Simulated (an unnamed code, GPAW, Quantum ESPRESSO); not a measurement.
# Graphene with a H2 pair in every 8 sites: bands and core levels, part 4 of 9

Wanted: the XPS lines and the band structure of graphene with a H2 pair in every 8 sites.

unnamed code, Quantum ESPRESSO 7.5 and GPAW 26.7.0; DFT, LDA, plane-wave PAW, default files, scalar-relativistic (the session's first sound run).

So far, gap on the k-mesh (eV): step 3 (relaxation) 0.568.

## Step 4: Bands, DOS and potential (continued)

From the valence-band maximum. Table of planar mean, electrostatic potential by z:

z (Å), planar mean, electrostatic potential (eV) and a bar from the least value:
```
        0        4.4 ##############################
        1        4.4 ##############################
        2        4.4 ##############################
        3        4.4 ##############################
        4        4.4 ##############################
        5        4.4 ##############################
        6        4.3 ##############################
        7        2.7 ###########################
        8      -14.5 
        9       -6.3 #############
       10        3.2 ############################
       11        4.4 ##############################
       12        4.4 ##############################
       13        4.4 ##############################
       14        4.4 ##############################
       15        4.4 ##############################
       16        4.4 ##############################
```

The intensity has structure finer than the step of the table below, so its rows give means over 1 eV, whole bins alone (the curve runs from -20.8 to 1.41 eV). Peaks (eV: height): C K -5.8: 99.9; C K, E along x -5.7: 103; C K, E along y -5.9: 101; C K, E along z -4.8: 109, -3.0: 118, -0.5: 84.2.

Shapes are the site's partial DOS without matrix elements, which overweights lines from ligand s bands. Table of intensity by emission energy less the core level's binding energy, zero at the valence-band maximum; means over each step; values in % of the unpolarised maximum:

```
emission energy less the core level's binding energy (eV)    C K  C K, E along x  C K, E along y  C K, E along z
                                                      -20  0.892            1.21            1.26           0.206
                                                      -19   2.81            3.90            4.04           0.495
                                                      -18   7.45            10.6            11.0           0.741
                                                      -17   11.5            16.6            17.3           0.696
                                                      -16   14.5            20.8            21.8           0.708
                                                      -15   16.8            24.0            25.5           0.847
                                                      -14   18.0            25.4            27.6            1.12
                                                      -13   17.8            23.9            27.9            1.57
                                                      -12   26.6            36.6            39.9            3.28
                                                      -11   27.7            37.1            39.9            6.21
                                                      -10   31.8            40.3            42.6            12.4
                                                       -9   43.6            47.6            50.3            32.9
                                                       -8   57.5            61.3            63.3            47.8
                                                       -7   70.4            74.7            84.0            52.5
                                                       -6   95.3            96.2            98.5            91.1
                                                       -5   89.1            84.2            79.2             104
                                                       -4   67.3            59.9            56.5            85.5
                                                       -3   66.7            50.5            41.0             109
                                                       -2   33.6            19.4            8.77            72.8
                                                       -1   25.8            3.41            3.46            70.5
                                                        0   18.0            1.48            2.41            50.0
```

The spectra weight each projected shell by its atomic cross section (Dirac–Hartree–Slater) and angular factor, for linear light with the analyser at 30° from the polarisation. Broadening, on top of any smearing of the DOS itself: a Gaussian of 0.2 eV and a Lorentzian of 0.1 eV plus 0.03 times the binding energy (full widths), Fermi edge at 77 K. Each atom is damped by exp[−depth/(λ cos θ)], θ = 0° from the normal, λ from the universal curve. Curves are cut 10 eV under the photon energy, above any shell that the free atom's threshold puts out of reach, or at the lower edge of the window: 11.2 eV at 21.2 eV, 20.8 eV at 150 eV, 20.8 eV at 400 eV, 20.8 eV at 1486.7 eV and 20.8 eV at 5950 eV. Dipole terms alone, which is rough above 3 keV; no background, satellites or final-state effects.

How the area divides among the shells (%):

```
shell  21.2 eV  150 eV  400 eV  1486.7 eV  5950 eV
 H 1s      5.1     0.8     0.4        0.2      0.1
 C 2s      2.0    56.2    79.7       94.4     98.6
 C 2p     92.9    43.0    19.9        5.4      1.3
```

States with weight above 0.08 nearest the zero at K of the zone, within the window kept, -9.7 to 4.1 eV (levels that the program groups as degenerate share a row):

```
E (eV)  weight, total  spin
 -8.97           0.16  down
 -8.97           0.16    up
 -6.37           0.12  down
 -6.37           0.12    up
 -2.89           0.29  down
 -2.89           0.29    up
 -1.05           0.74  down
 -1.05           0.74    up
  2.10           0.63  down
  2.10           0.63    up
```

States with weight above 0.08 nearest the zero at Γ of the zone, within the window kept, -9.7 to 4.1 eV (levels that the program groups as degenerate share a row):

```
E (eV)  weight, total  spin
 -2.67           0.87  down
 -2.67           0.87    up
 -2.35           0.82  down
 -2.35           0.82    up
 -0.44           0.10  down
 -0.44           0.10    up
  2.39           0.13  down
  2.39           0.13    up
  3.21           0.79  down
  3.21           0.79    up
```

States with weight above 0.08 nearest the zero at M of the zone, within the window kept, -9.7 to 4.1 eV (levels that the program groups as degenerate share a row):

```
E (eV)  weight, total  spin
 -2.06           0.46  down
 -2.06           0.46    up
 -0.44           0.18  down
 -0.44           0.18    up
  0.53           0.11  down
  0.53           0.11    up
  2.39           0.43  down
  2.39           0.43    up
  3.21           0.09  down
  3.21           0.09    up
```

The largest force component on a free atom is 0.037 eV/Å, a little over the usual target of 0.03 eV/Å. The starting moments died away, so the state found is non-magnetic.

## Step 5: With PBEsol

This step: DFT, PBEsol, plane-wave PAW, default files, scalar-relativistic (unnamed code).

The run is repeated with PBEsol on the same cell, to see how much the levels hang on the functional.

Contents of input.yaml:

```yaml
crystal:
  lattice:
    - [4.934, 0.0, 0.0]
    - [-2.467, 4.2729693423, 0.0]
    - [0.0, 0.0, 16.7779519778]
  atoms:
    - { symbol: H, position: [0.3070823689, 0.6152275284, 0.5857325384], spin: 0.3 }
    - { symbol: C, position: [0.6661075748, 0.3334009901, 0.5015076363] }
    - { symbol: C, position: [0.3324867285, 0.160677222, 0.4980597293], spin: 0.3 }
    - { symbol: C, position: [0.1663573874, 0.8393693393, 0.5027249936], spin: 0.3 }
    - { symbol: C, position: [0.1690534811, 0.3392884596, 0.4806985259], spin: 0.3 }
    - { symbol: C, position: [0.8327338761, 0.6666555182, 0.4992786324], spin: 0.3 }
    - { symbol: C, position: [0.8270082766, 0.1606849854, 0.4980520777], spin: 0.3 }
    - { symbol: C, position: [0.3298046285, 0.6607798161, 0.520087988], spin: 0.3 }
    - { symbol: C, position: [0.671831487, 0.8393754776, 0.5027164882], spin: 0.3 }
    - { symbol: H, position: [0.191919296, 0.3849409054, 0.4150558032], spin: 0.3 }
magnetization:
  spin_polarized: true
kpoints:
  mp_grid: { grid: [12, 12, 1] }
scf:
  occupations: { method: fermi_dirac, width: 0.03 }
  n_extra_bands: 10
hamiltonian:
  xc: pbesol
  pseudopotentials: { kind: paw }
output:
  forces: true
  write_potential: true
  volumetric_format: []
  eigenstates:
    kpoints:
      - [-0.33333333, -0.33333333, 0.0]
      - [-0.36666667, -0.36666667, 0.0]
      - [-0.4, -0.4, 0.0]
      - [-0.43333333, -0.43333333, 0.0]
      - [-0.46666667, -0.46666667, 0.0]
      - [0.5, 0.5, 0.0]
      # [... 39 more points ...]
      - [-0.26666667, -0.46666667, 0.0]
      - [-0.3, -0.4, 0.0]
    e_range: [-10.0, 5.0]
    unfold: { supercell_matrix: [[2, 0, 0], [0, 2, 0], [0, 0, 1]] }
efield:
  axis: 3
  dipole_correction: true
```

On the command line:

```sh
$ dft run input.yaml --threads 8 --pin off --max-ram 22528MiB --backend cpu --events-out ev --progress --plain --runs-dir out
```

Numbers of over 12 decimals in the logs are rounded to 6 here.

Output:

```text
[...]
Crystal: 10 atoms, lattice volume = 353.727 Å³
Basis set: ecut = 420 eV, 6951 PW (Γ), exchange–correlation on 72×72×240 points (8 copies of the dense FFT grid, shifted against one another)
Bands: 27, of which v1, the nominal top of the filled ones, is band 17 counted from 1 (16 counted from 0)
Symmetry: 1 space group operations
k-points: 74 of 144 (time reversal used)
[...]
Starting moments: Σ|m| = 2.7 μB on 9 of 10 sites
[...]
SCF iter   1: F=—  HF=-2008.560581 eV  |F-HF|=—  |Δ(HF+E_count)|=         —  Δρ=3.73e-2 (↑2.68e-2 ↓3.73e-2)  dr2=1.31e1  dr2_m=4.14e-1  M=0.032 μB ∫|m|=0.168 μB  β_m=0.30  ethr=3.10e-3  p=-0.000 e·Å  D=-6.43e-8 V/Å  ΔV_dip=0.00 eV  dr2_dipole=2.11e-8  V_vac-E_F(+/−)=8.25/8.25 eV  ⟨swp⟩=10.0  Hψ=25366  notcnv=0
[...]
SCF iter  17: F=-2003.846602 eV  HF=-2003.846602 eV  |F-HF|=1.36e-11  |Δ(HF+E_count)|=  1.79e-10  Δρ=1.02e-7 (↑8.51e-8 ↓1.02e-7)  dr2=4.65e-11  dr2_m=2.18e-11  M=-0.000 μB ∫|m|=0.000 μB  ethr=1.00e-12  p=0.000 e·Å  D=1.17e-5 V/Å  ΔV_dip=-0.00 eV  dr2_dipole=2.55e-13  V_vac-E_F(+/−)=4.00/4.00 eV  ⟨swp⟩=5.7  Hψ=20109  notcnv=0
SCF 1 converged in 17 iterations: F = -2003.846602 eV  dr2 = 4.65e-11
[...]
SCF converged after 17 iterations
Magnetization: -0.0000 μB (17.0000 up, 17.0000 down)
Absolute magnetization: 0.0000 μB (∫|ρ↑−ρ↓|, with the PAW one-centre terms)
[...]
Per-site moments (μB) at R_I (Å): [(3.5627703458599474e-8, 0.461360), (5.036144894248156e-8, 0.587597), (2.550609264651118e-7, 0.567366), (-4.5664589606805316e-7, 0.567366), (6.640890178566481e-8, 0.461378), (1.4183118113245127e-7, 0.587597), (2.524819720898336e-7, 0.567369), (3.5924875049512e-7, 0.461360), (-4.542850638511578e-7, 0.567369), (1.6608173542737784e-7, 0.461378)]
Free energy (F): -2003.846602 eV
[...]
Internal energy: -2003.846534 eV  (E = F + TS)
E sigma→0 (E₀):  -2003.846568 eV
Entropy (-TS):   -0.000068 eV (-0.007 meV/atom)
Fermi energy:    -1.723292 eV
Dipole field:    D = 0.000011 V/Å  (p = 0.000022 e·Å, saw-weighted, corrected)
Work function:   Φ+ = 3.9989 eV   Φ− = 3.9991 eV
[...]
--- Forces (eV/Å), atoms counted from 1 ---
  atom   1  H     -0.00089046     0.00526159     0.02417459
  atom   2  C     -0.00021803    -0.03182356     0.03974290
  atom   3  C     -0.00916392     0.04762727     0.02485953
  atom   4  C      0.00783282    -0.04658972    -0.02426645
  atom   5  C      0.00087032     0.06174657    -0.24177595
  atom   6  C      0.00054605     0.03182617    -0.04112752
  atom   7  C      0.00934778     0.04701036     0.02518644
  atom   8  C     -0.00011068    -0.06192411     0.24085933
  atom   9  C     -0.00763044    -0.04642571    -0.02428284
  atom  10  H     -0.00058305    -0.00670643    -0.02336425
  max |Σ_I F_I| component: 5.77e-6 eV/Å
--- Band table (eV; the first three rows and the last of 148) ---
  k-point 0 ↑: bands = [... 13 lower, -4.5664, -4.2391, -3.9769, -2.3458, -1.3739, 0.5193, 1.3110, 1.7670, ... 6 higher]
  k-point 1 ↑: bands = [... 13 lower, -4.7135, -4.3838, -3.9245, -2.7546, -0.8729, 0.5601, 1.3559, 1.8233, ... 6 higher]
  k-point 2 ↑: bands = [... 13 lower, -5.1227, -4.6722, -3.9008, -3.3538, -0.0171, 0.6924, 1.4941, 1.9927, ... 6 higher]
  k-point 73 ↓: bands = [... 13 lower, -6.6940, -5.6957, -5.3657, -2.2030, -0.4513, 2.3819, 3.1176, 3.4576, ... 6 higher]
```

Wall time 69 s (8 threads of Arm Neoverse V1, shared host); peak memory 1.6 GiB; 8.7 min of CPU time.

Numbers from this step:

```
free energy                                                         : -2003.8466 eV
Fermi energy                                                        : -1.723 eV
gap on the k-mesh                                                   : 0.3403 eV
ionisation potential, upper face                                    : 4.186 eV
upper vacuum level less the lowest empty level (Kohn–Sham affinity) : 3.845 eV
ionisation potential, lower face                                    : 4.186 eV
```

A(k,E), total, spin up over k along the path and E. Zero: valence-band maximum.

Values in eV⁻¹, 12 rows by 16 columns, each cell a mean:
```
0.03 0.14 0.14 0.04 0.49 1.26 1.32 1.32 0.90 0.20 0.21 0.17 0.06 0.06 0.12 0.03
0.16 0.03 0.03 0.06 0.09 0.22 0.49 0.31 0.08 0.02 0.02 0.27 0.34 0.28 0.34 0.37
0.33 0.36 0.20 0.05 0.03 0.06 0.05 0.05 0.06 0.05 0.05 0.05 0.06 0.19 0.12 0.15
0.05 0.12 0.05 0.01 0.01 0.02 0.05 0.06 0.05 0.05 0.04 0.07 0.11 0.04 0.02 0.03
0.51 0.29 0.15 0.07 0.06 0.10 0.11 0.10 0.08 0.07 0.07 0.09 0.14 0.23 0.31 0.47
0.07 0.03 0.03 0.04 0.07 0.27 0.69 0.42 0.06 0.02 0.03 0.20 0.39 0.28 0.18 0.13
0.24 0.29 0.23 0.22 0.48 0.95 0.67 0.95 0.77 0.32 0.29 0.24 0.08 0.16 0.26 0.22
0.05 0.12 0.17 0.36 0.73 0.45 0.26 0.27 0.66 0.62 0.40 0.24 0.23 0.21 0.13 0.05
0.08 0.17 0.36 0.53 0.53 0.25 0.29 0.30 0.48 0.61 0.74 0.78 0.67 0.31 0.10 0.08
0.14 0.10 0.40 0.91 0.37 0.12 0.04 0.07 0.11 0.52 0.17 0.21 0.30 0.54 0.13 0.14
0.06 0.35 0.73 0.25 0.22 0.19 0.06 0.09 0.26 0.30 0.39 0.06 0.03 0.12 0.47 0.04
0.23 0.50 0.24 0.24 0.09 0.24 0.43 0.38 0.14 0.12 0.34 0.10 0.09 0.08 0.28 0.25
```
Columns: k along the path (Å⁻¹) from 0 to 4.02; rows upwards: E (eV) from -9.51 to 4.36.

Peaks of A(k,E) at the labelled points: for each region the eleven nearest the zero at most, each over 6 % of that point's highest, less those above the energy where the solved bands run out; weight and spread sum the levels within three half widths or 0.3 eV, so near peaks share levels. Peaks of the spectral function:

```
point  weight on  E (eV)  A (1/eV)  weight near the peak  rms spread of levels (eV)
    K      total   -9.05     0.681                 0.318                          0
    K      total   -6.43     0.738                 0.422                       0.13
    K      total   -5.03     0.252                 0.126                      0.145
    K      total   -2.91     1.268                 0.586                          0
    K      total   -1.07     3.162                 1.485                          0
    K      total    2.13     2.687                 1.263                          0
    Γ      total   -8.77     2.653                 1.246                          0
    Γ      total   -5.67     0.513                 0.183                      0.018
    Γ      total   -5.11     1.227                 1.086                      0.165
    Γ      total   -4.79     1.577                 1.086                      0.165
    Γ      total   -2.65     4.325                  3.38                      0.164
    Γ      total   -2.33      4.16                 3.389                      0.165
    Γ      total   -0.43     0.481                 0.198                          0
    Γ      total    2.45     0.757                 0.257                          0
    Γ      total    3.23     3.962                 1.636                          0
    Γ      total    3.67     4.592                 3.566                      0.227
    Γ      total    4.43     4.223                 1.891                          0
    M      total   -8.77     0.517                 0.236                          0
    M      total   -6.13     2.315                 1.727                       0.22
    M      total   -5.69     2.081                  1.82                      0.225
    M      total   -5.11      1.52                 1.114                      0.168
    M      total   -4.79     1.497                 1.114                      0.168
    M      total   -2.07     2.077                 1.081                      0.092
    M      total   -0.43     0.792                 0.354                          0
    M      total    0.53     0.522                 0.227                          0
    M      total    2.43     1.852                 0.862                          0
    M      total    3.21     0.416                 0.161                          0
```

Edge weights, by row:

```
state (among the solved points)  E (eV)    k1   k2  k3  weight
                    valence top  -0.293  0.25  0.5   0   0.388
                    valence top  -0.293  0.75  0.5   0   0.388
                    valence top  -0.293  0.75    0   0   0.112
                    valence top  -0.293  0.25    0   0   0.112
              conduction bottom   0.536     0  0.5   0   0.749
              conduction bottom   0.536   0.5  0.5   0   0.113
              conduction bottom   0.536   0.5    0   0   0.113
              conduction bottom   0.536     0    0   0   0.024
```

From the valence-band maximum. Planar mean, electrostatic potential against z:

```
z (Å)  planar mean, electrostatic potential (eV)
  0.0                                       4.19
  0.5                                       4.19
  1.0                                       4.19
  1.5                                       4.19
  2.0                                       4.19
  2.5                                       4.19
  3.0                                       4.19
  3.5                                       4.19
  4.0                                       4.19
  4.5                                       4.18
  5.0                                       4.18
  5.5                                       4.17
  6.0                                       4.10
  6.5                                       3.77
  7.0                                       2.53
  7.5                                      0.206
  8.0                                      -14.6
  8.5                                      -24.1
  9.0                                      -6.45
  9.5                                       2.08
 10.0                                       3.01
 10.5                                       3.98
 11.0                                       4.14
 11.5                                       4.18
 12.0                                       4.18
 12.5                                       4.18
 13.0                                       4.19
 13.5                                       4.19
 14.0                                       4.19
 14.5                                       4.19
 15.0                                       4.19
 15.5                                       4.19
 16.0                                       4.19
 16.5                                       4.19
```

Levels are drawn here with a half width of 0.15 eV, so heights of A(k,E) don't compare between steps with other widths.

The two runs compared:

```
                                                                quantity  this run  base run  difference
                                   ionisation potential, upper face (eV)    4.1855    4.4017      -0.216
upper vacuum level less the lowest empty level (Kohn–Sham affinity) (eV)    3.8452    4.0634      -0.218
                                                  gap on the k-mesh (eV)   0.34032   0.33830     0.00202
```

The two runs differ clearly in the upper vacuum level less the lowest empty level (Kohn–Sham affinity): 3.85 eV against 4.06 eV.

(Part 4 of 9 ends here.)

[Logs are printed without paths, hosts, clocks, repeated set-up lines and the standing remarks that a program may print on its own settings, such as how far it seeks lower states.]

[Hosts, paths, dates, database ids (printed as entryN), source tags and the programs' standing remarks are cut or masked in the printed files.]

[Maps of the electrostatic potential energy from the unnamed code leave out the sawtooth potential of an applied field or a dipole correction, so their vacuum need not be flat; work functions include it.]
